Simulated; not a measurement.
## ReTe2 (1T sheet): how robust is the cRPA U?

Wanted: the sensitivity and cost of U and J for ReTe2 (1T sheet).

Main program and level: unnamed code; constrained RPA on PBEsol, plane waves, PAW.

**1. Starting point**

The cell holds 3 atoms: 1 Re and 2 Te. Cell: a = 3.757 Å, b = 3.757 Å, c = 30.489 Å, α = 90.0°, β = 90.0°, γ = 120.0°. Vacuum lies along c.

The structure was relaxed with PBEsol. The structure was generated from a model, not taken from a measurement. The runs that relaxed it are not among those shown. The program's search for lower electronic states was switched off, so nothing shows that the state found is the lowest. Spin-orbit coupling is left out unless a step names it. The default PAW set here is soft_2. Its files were made with PBE. The Coulomb interaction is cut off across the vacuum.

**2. Base: Re t2g + anion p, bands v8 to c1, 6×6×1 mesh, medium accuracy**

Constrained RPA screens the interaction with every transition except those inside the target bands, which a later many-body model would treat itself.

File input.yaml:

```yaml
crystal:
  lattice:
    - [0.0, 2.65677223, 2.65677223]
    - [2.65677223, -2.65677223, 0.0]
    - [17.60259385, 17.60259385, -17.60259385]
  atoms:
    - { symbol: Re, position: [0.0, 0.0, 0.3172382753] }
    - { symbol: Te, position: [0.3333333333, 0.6666666667, 0.3684277602] }
    - { symbol: Te, position: [0.6666666667, 0.3333333333, 0.2660487904] }
  periodic: [true, true, false]
kpoints:
  mp_grid: { grid: [6, 6, 1] }
hamiltonian:
  xc: pbesol
scf:
  occupations: { method: gaussian, width: 0.08 }
  n_extra_bands: 19
  max_iter: 150
  lower_state_search: "off"
output:
  crpa:
    kmesh: [6, 6, 1]
    target_bands: [v8, c1]
    projections:
      - { species: Re, l: d, shell: 5, orbitals: [dxz, dyz, dxy] }
      - { species: Te, l: p, shell: 5 }
  local_orbitals:
    kmesh: [12, 12, 1]
    orbitals:
      - { species: Re, l: d, shell: 5, orbitals: [dxz, dyz, dxy] }
      - { species: Te, l: p, shell: 5 }
    window: { bands: [v8, c1] }
    seedname: lo
```

Run with:

```
dft run input.yaml --threads 4 --pin off --max-ram 14745MiB --backend cpu --events-out ev --progress --plain --runs-dir out
```

Numbers of over 12 decimals in the logs are rounded to 6 here.

The program printed:

```text
scf.n_extra_bands = 19 over 24 filled bands (N_el = 47.0): the run solves 43 bands
Engine: dft, aarch64-unknown-linux-gnu
Pseudopotentials: kind: paw
Pseudopotential: Re, paw, valence charge 15, recommended cutoff 420 eV (normal), Re.paw
Pseudopotential: Te, paw, valence charge 16, recommended cutoff 420 eV (normal), Te.paw
Functional definition: PBEsol
  exchange = pbesol_x
  correlation = pbesol_c
Crystal: 3 atoms, lattice volume = 372.740 Å³
Basis set: ecut = 420 eV, 7349 PW (Γ)
Bands: 43, of which v1, the nominal top of the filled ones, is band 24 counted from 1 (23 counted from 0)
Symmetry: 12 space group operations
Space group: P-3m1 (ITA 164), of the structure as read, at distance tolerance 7.2e-5 Å
k-points: 7 of 36
Non-local potential: Re, projectors of the file, l = 0: 3, l = 1: 2, l = 2: 2, l = 3: 1
Non-local potential: Te, projectors of the file, l = 0: 2, l = 1: 2, l = 2: 2, l = 3: 2
PAW form: soft (Blöchl's): semilocal exchange-correlation on the pseudo side does not see the compensation charge
PAW frozen core: Re, regenerated for the run's functional, and the local potential with it (the file was generated under x = pbe(κ = 0.804, μ = 0.219515), c = pbe(β = 0.066725))
PAW frozen core: Te, regenerated for the run's functional, and the local potential with it (the file was generated under x = pbe(κ = 0.804, μ = 0.219515), c = pbe(β = 0.066725))
PAW one-centre angular grid: Re, 590 points (default); XC on 64 Gauss nodes
PAW one-centre angular grid: Te, 590 points (default); XC on 64 Gauss nodes
Initial density: superposition of atomic densities (neutral atoms: chi_scale 0, normalization atom), corrected by the library's trained network
Initial wavefunctions: pseudopotential atomic-orbital guess
Functional: x = pbesol(κ = 0.804, μ = 0.123457), c = pbesol(β = 0.046)
SCF iter   1: F=—  HF=-24539.122180 eV  |F-HF|=—  |Δ(HF+E_count)|=         —  Δρ=4.93e-3  dr2=1.90e-1  ethr=1.77e-3  ⟨swp⟩=12.1  Hψ=2217  notcnv=0  defer=65
preconditioner: auto → LDOS  [insulator: Δε(μ)=0.293 eV  Ē_g=11.662 eV  σ=0.080 eV  W_gap=0.99  n_scr=24 (ndim 8)  ℏωp=8.4 eV  f_vac=0.763  D(μ)=0.18/eV (n_scr^D=2)  ε∞_Penn≈1.5  β→1.0]
SCF iter   2: F=—  HF=-24539.098333 eV  |F-HF|=—  |Δ(HF+E_count)|=   2.38e-2  Δρ=1.72e-3  dr2=4.22e-2  ethr=4.04e-4  ⟨swp⟩=3.4  Hψ=529  notcnv=0  defer=86
SCF iter   3: F=—  HF=-24539.092668 eV  |F-HF|=—  |Δ(HF+E_count)|=   5.67e-3  Δρ=7.02e-4  dr2=6.57e-3  ethr=8.97e-5  ⟨swp⟩=3.7  Hψ=471  notcnv=0  defer=86
SCF iter   4: F=—  HF=-24539.091667 eV  |F-HF|=—  |Δ(HF+E_count)|=   1.00e-3  Δρ=1.59e-4  dr2=2.51e-4  ethr=1.40e-5  ⟨swp⟩=3.4  Hψ=404  notcnv=0  defer=86
SCF iter   5: F=—  HF=-24539.091639 eV  |F-HF|=—  |Δ(HF+E_count)|=   2.79e-5  Δρ=3.47e-5  dr2=8.96e-6  ethr=5.33e-7  ⟨swp⟩=2.3  Hψ=309  notcnv=0  defer=86
[...]
Harris-Foulkes:  -24539.091643 eV  (|F-HF|=8.92e-9)
Internal energy: -24539.089239 eV  (E = F + TS)
E sigma→0 (E₀):  -24539.090441 eV
Entropy (-TS):   -0.002405 eV (-0.802 meV/atom)
Fermi energy:    -4.159200 eV
--- Per-component energies (eV) ---
  E_band       = -1448.215593
  E_kinetic    = 903.593364
  E_local      = -101982.573621  (includes V_loc(G=0)·N_el)
  E_nonlocal   = -560.513890
  E_hartree    = 50805.284703
  E_xc         = -646.623214
  E_vxc        = -510.780845  (∫ρ·V_xc dr)
  E_paw        = -17702.445306  (= ΣΔE_a)
  E_vpaw       = -908.528116  (= ΣTr[D̂ρ^β])
  E_aug_tail   = -0.000406  (compensation charges beyond the density's cutoff)
  E_ewald      = 44643.206239
  E_core_change = 0.982892  (= ΣΔE_core)
  E_smearing   = -0.002405  (= −TS)
  E_closure    = 0.000000  (closes the sum)
  Σ components = -24539.091643   (vs F -24539.091643, Δ=0.00e0)
--- Band table (eV; the first three rows and the last of 7) ---
  k-point 0: bands = [... 20 lower, -5.6071, -5.6071, -4.9375, -4.0234, -4.0234, -0.6523, -0.5754, -0.5754, ... 15 higher]
  k-point 1: bands = [... 20 lower, -6.1132, -5.5530, -5.3684, -3.8246, -3.6922, -2.0826, -1.0432, -0.1126, ... 15 higher]
  k-point 2: bands = [... 20 lower, -6.2774, -6.2605, -5.6959, -4.0261, -3.8159, -1.7123, -1.0548, -0.4582, ... 15 higher]
  k-point 6: bands = [... 20 lower, -7.3769, -7.3769, -5.0109, -4.0040, -4.0040, -1.9774, -1.9774, 0.1360, ... 15 higher]
  the weakly bound empty levels are not read free of the cell's end (no_gap_told)
--- cRPA (band scheme, projected local orbitals): target bands 17..25 (1-based), 9 Wannier function(s), 6×6×1 mesh, 50 bands' worth read of 55 solved, ecut_chi 136.0 eV, v(q+G=0) probe_charge, pair densities all_electron ---
  bands read: the sum over 50 bands ends inside a degenerate multiplet in 1 slot, whose members it reads at an even weight; the widest, k=0: bands 50 to 51 (counted from 1) at 1/2 each
  χ-basis size per q: N_G = 1322..1413
  window electrons = 15.0000, filled by tetrahedron_uncorrected; constrained ε̄⁻¹(q = 0, 0) head = 0.615196; min gauge Gram eig = 0.3011
  Kanamori averages over each shell's own Wannier functions (sites counted from 0, functions from 1):
  Each shell's averages of U are screened by what lies outside the whole window alone: parameters of one model of all the shells.
    Site 0, 5D, 3 of 5 d orbitals (Wannier functions 1, 2, 3; wannier90's mr 2, 3, 5):
      screened: U = 3.4625 eV, U' = 2.7327 eV, J = 0.3463 eV
      screened, to within: U = 7.3e-3 eV, U' = 7.3e-3 eV, J = 5.6e-4 eV
      bare: V = 12.3396 eV, V' = 11.3106 eV, J = 0.4929 eV
    Site 1, 5P, 3 of 3 p orbitals (Wannier functions 4, 5, 6; wannier90's mr 1, 2, 3):
      screened: U = 3.4354 eV, U' = 2.6296 eV, J = 0.2509 eV
      screened, to within: U = 8.7e-3 eV, U' = 8.7e-3 eV, J = 8.5e-4 eV
      bare: V = 9.4564 eV, V' = 7.8528 eV, J = 0.4424 eV
    Site 2, 5P, 3 of 3 p orbitals (Wannier functions 7, 8, 9; wannier90's mr 1, 2, 3):
      screened: U = 3.4354 eV, U' = 2.6296 eV, J = 0.2509 eV
      screened, to within: U = 8.7e-3 eV, U' = 8.7e-3 eV, J = 8.5e-4 eV
      bare: V = 9.4564 eV, V' = 7.8528 eV, J = 0.4424 eV
  Hermiticity witness max|P − P†| over intra, direct and exchange elements: 1.51e-14 eV (screened), 5.64e-17 eV (bare)
  Reality witness max|Im| over intra, direct and exchange elements: 3.78e-12 eV (screened), 1.33e-11 eV (bare)
[key lines of the parts left out:]
SCF converged after 7 iterations
Free energy (F): -24539.091643 eV
```

It took 13 min on 4 threads of Arm Neoverse V1, shared host; peak memory 2.3 GiB.

The column dr2 measures how far the density is from self-consistency, as an energy; F and HF (Harris–Foulkes) agree once it is small.

This step gave:

```
U                                                 : 3.462 eV
U prime (inter-orbital)                           : 2.733 eV
J                                                 : 0.3463 eV
bare V                                            : 12.34 eV
bare J                                            : 0.4929 eV
stated bound on U                                 : 0.007292 eV
U over bare V                                     : 0.2806
electrons in the window                           : 15.00
head of the constrained inverse dielectric matrix : 0.6152
least eigenvalue of the projection's overlap      : 0.3011
target functions                                  : 9
bands in the sums                                 : 50
r.m.s. miss of the model bands                    : 0.001621 eV
width of the target bands                         : 7.104 eV
weight of the projected orbitals in the window    : 0.9349
```

On the Re t2g shell, screening brings the on-site interaction from 12.3 eV down to U = 3.46 eV.

**3. Changed: 3×3×1 mesh**

Changes to input.yaml since step 2:

```diff
@@ -21,3 +21,3 @@
   crpa:
-    kmesh: [6, 6, 1]
+    kmesh: [3, 3, 1]
     target_bands: [v8, c1]
@@ -26,8 +26 @@
       - { species: Te, l: p, shell: 5 }
-  local_orbitals:
-    kmesh: [12, 12, 1]
-    orbitals:
-      - { species: Re, l: d, shell: 5, orbitals: [dxz, dyz, dxy] }
-      - { species: Te, l: p, shell: 5 }
-    window: { bands: [v8, c1] }
-    seedname: lo
```

The program printed:

```text
[...]
Crystal: 3 atoms, lattice volume = 372.740 Å³
Basis set: ecut = 420 eV, 7349 PW (Γ)
Bands: 43, of which v1, the nominal top of the filled ones, is band 24 counted from 1 (23 counted from 0)
Symmetry: 12 space group operations
[...]
k-points: 7 of 36
[...]
SCF iter   1: F=—  HF=-24539.122180 eV  |F-HF|=—  |Δ(HF+E_count)|=         —  Δρ=4.93e-3  dr2=1.90e-1  ethr=1.77e-3  ⟨swp⟩=12.1  Hψ=2217  notcnv=0  defer=65
[...]
SCF iter   7: F=-24539.091643 eV  HF=-24539.091643 eV  |F-HF|=8.92e-9  |Δ(HF+E_count)|=   3.47e-7  Δρ=1.29e-6  dr2=1.32e-8  ethr=2.13e-10  ⟨swp⟩=23.4  Hψ=2506  notcnv=0
SCF 1 converged in 7 iterations: F = -24539.091643 eV  dr2 = 1.32e-8
[...]
NSCF: frozen V_eff on 3 k-points
[...]
cRPA screening: q 1/9
cRPA screening: q 2/9
cRPA screening: q 6/9 (q-point 5)
cRPA screening: q 8/9 (q-point 6)
SCF converged after 7 iterations
[...]
k-point 6: bands = [... 20 lower, -7.3769, -7.3769, -5.0109, -4.0040, -4.0040, -1.9774, -1.9774, 0.1360, ... 15 higher]
  the weakly bound empty levels are not read free of the cell's end (no_gap_told)
[...]
χ-basis size per q: N_G = 1326..1413
[...]
Site 0, 5D, 3 of 5 d orbitals (Wannier functions 1, 2, 3; wannier90's mr 2, 3, 5):
      screened: U = 3.6176 eV, U' = 2.8759 eV, J = 0.3549 eV
      screened, to within: U = 9.1e-3 eV, U' = 9.1e-3 eV, J = 6.8e-4 eV
      bare: V = 12.5064 eV, V' = 11.4710 eV, J = 0.4994 eV
    Site 1, 5P, 3 of 3 p orbitals (Wannier functions 4, 5, 6; wannier90's mr 1, 2, 3):
      screened: U = 3.4607 eV, U' = 2.6569 eV, J = 0.2468 eV
      screened, to within: U = 9.9e-3 eV, U' = 9.9e-3 eV, J = 9.9e-4 eV
      bare: V = 9.5532 eV, V' = 7.9646 eV, J = 0.4366 eV
    Site 2, 5P, 3 of 3 p orbitals (Wannier functions 7, 8, 9; wannier90's mr 1, 2, 3):
      screened: U = 3.4607 eV, U' = 2.6569 eV, J = 0.2468 eV
      screened, to within: U = 9.9e-3 eV, U' = 9.9e-3 eV, J = 9.9e-4 eV
      bare: V = 9.5532 eV, V' = 7.9646 eV, J = 0.4366 eV
[...]
[key lines of the parts left out:]
Free energy (F): -24539.091643 eV
Fermi energy:    -4.159200 eV
```

Wall time 1.7 min (4 threads); peak memory 2.1 GiB; 6.6 min of CPU time.

Numbers from this step:

| Property | Result |
| --- | --- |
| U | 3.618 eV |
| U prime (inter-orbital) | 2.876 eV |
| J | 0.3549 eV |
| bare V | 12.51 eV |
| bare J | 0.4994 eV |
| stated bound on U | 0.009054 eV |
| U over bare V | 0.2893 |
| electrons in the window | 15.00 |
| head of the constrained inverse dielectric matrix | 0.5944 |
| least eigenvalue of the projection's overlap | 0.3011 |
| target functions | 9 |
| bands in the sums | 50 |
| width of the target bands | 7.104 eV |
| weight of the projected orbitals in the window | 0.9349 |

On the Re t2g shell, screening brings the on-site interaction from 12.5 eV down to U = 3.62 eV.

**4. Changed: accuracy high**

Changes to input.yaml since step 3:

```diff
@@ -21,3 +21,3 @@
   crpa:
-    kmesh: [3, 3, 1]
+    kmesh: [6, 6, 1]
     target_bands: [v8, c1]
@@ -26 +26,2 @@
       - { species: Te, l: p, shell: 5 }
+    accuracy: high
```

The program printed:

```text
[...]
Crystal: 3 atoms, lattice volume = 372.740 Å³
Basis set: ecut = 420 eV, 7349 PW (Γ)
Bands: 43, of which v1, the nominal top of the filled ones, is band 24 counted from 1 (23 counted from 0)
Symmetry: 12 space group operations
[...]
k-points: 7 of 36
[...]
screened: U = 3.4359 eV, U' = 2.6299 eV, J = 0.2509 eV
      screened, to within: U = 5.9e-4 eV, U' = 5.9e-4 eV, J = 5.0e-5 eV
      bare: V = 9.4564 eV, V' = 7.8528 eV, J = 0.4424 eV
    Site 2, 5P, 3 of 3 p orbitals (Wannier functions 7, 8, 9; wannier90's mr 1, 2, 3):
      screened: U = 3.4359 eV, U' = 2.6299 eV, J = 0.2509 eV
      screened, to within: U = 5.9e-4 eV, U' = 5.9e-4 eV, J = 5.0e-5 eV
      bare: V = 9.4564 eV, V' = 7.8528 eV, J = 0.4424 eV
[...]
[key lines of the parts left out:]
SCF converged after 7 iterations
Free energy (F): -24539.091643 eV
Fermi energy:    -4.159200 eV
```

Elapsed: 22 min, on 4 threads; peak memory 2.5 GiB.

This step gave:

```yaml
u: 3.463 eV
u_prime_inter_orbital: 2.733 eV
j: 0.3464 eV
bare_v: 12.34 eV
bare_j: 0.4929 eV
stated_bound_on_u: 5.60e-4 eV
u_over_bare_v: 0.2806
electrons_in_the_window: 15.00
head_of_the_constrained_inverse_dielectric_matrix: 0.6152
least_eigenvalue_of_the_projection_s_overlap: 0.3011
target_functions: 9
bands_in_the_sums: 50
width_of_the_target_bands: 7.104 eV
weight_of_the_projected_orbitals_in_the_window: 0.9349
```

On the Re t2g shell, screening brings the on-site interaction from 12.3 eV down to U = 3.46 eV.

**5. Changed: sums over states on smooth products**

Changes to input.yaml since step 4:

```diff
@@ -26,2 +26,5 @@
       - { species: Te, l: p, shell: 5 }
-    accuracy: high
+    accuracy: sum_over_states
+    pair_densities: pseudo
+    n_empty_bands: 48
+    ecut_chi: 136
```

The program printed:

```text
[...]
Crystal: 3 atoms, lattice volume = 372.740 Å³
Basis set: ecut = 420 eV, 7349 PW (Γ)
Bands: 43, of which v1, the nominal top of the filled ones, is band 24 counted from 1 (23 counted from 0)
Symmetry: 12 space group operations
[...]
k-points: 7 of 36
[...]
screened: U = 3.6090 eV, U' = 2.7388 eV, J = 0.4107 eV
      bare: V = 12.3396 eV, V' = 11.3106 eV, J = 0.4929 eV
    Site 1, 5P, 3 of 3 p orbitals (Wannier functions 4, 5, 6; wannier90's mr 1, 2, 3):
      screened: U = 3.6350 eV, U' = 2.6702 eV, J = 0.2997 eV
      bare: V = 9.4564 eV, V' = 7.8528 eV, J = 0.4424 eV
    Site 2, 5P, 3 of 3 p orbitals (Wannier functions 7, 8, 9; wannier90's mr 1, 2, 3):
      screened: U = 3.6350 eV, U' = 2.6702 eV, J = 0.2997 eV
      bare: V = 9.4564 eV, V' = 7.8528 eV, J = 0.4424 eV
[...]
[key lines of the parts left out:]
SCF converged after 7 iterations
Free energy (F): -24539.091643 eV
Fermi energy:    -4.159200 eV
```

Run time: 50 s. Hardware: 4 threads; peak memory 1.1 GiB; 3.2 min of CPU time.

This variant gives U = 3.61 eV against 3.46 eV. It is a finite sum over empty states with no bound on its error and stays out of the table below.

(Continued in part 2 of 2.)

[Paths, hosts, dates, memory and timing lines, banners, echoed tables and standing remarks are left out of the program output.]

[Logs are printed without paths, hosts, clocks, repeated set-up lines and the standing remarks that a program may print on its own settings, such as how far it seeks lower states.]

[Runs of the session that timed out or met a known fault of the program may be left out.]

[Hosts, paths, dates, database ids (printed as entryN), source tags and the programs' standing remarks are cut or masked in the printed files.]
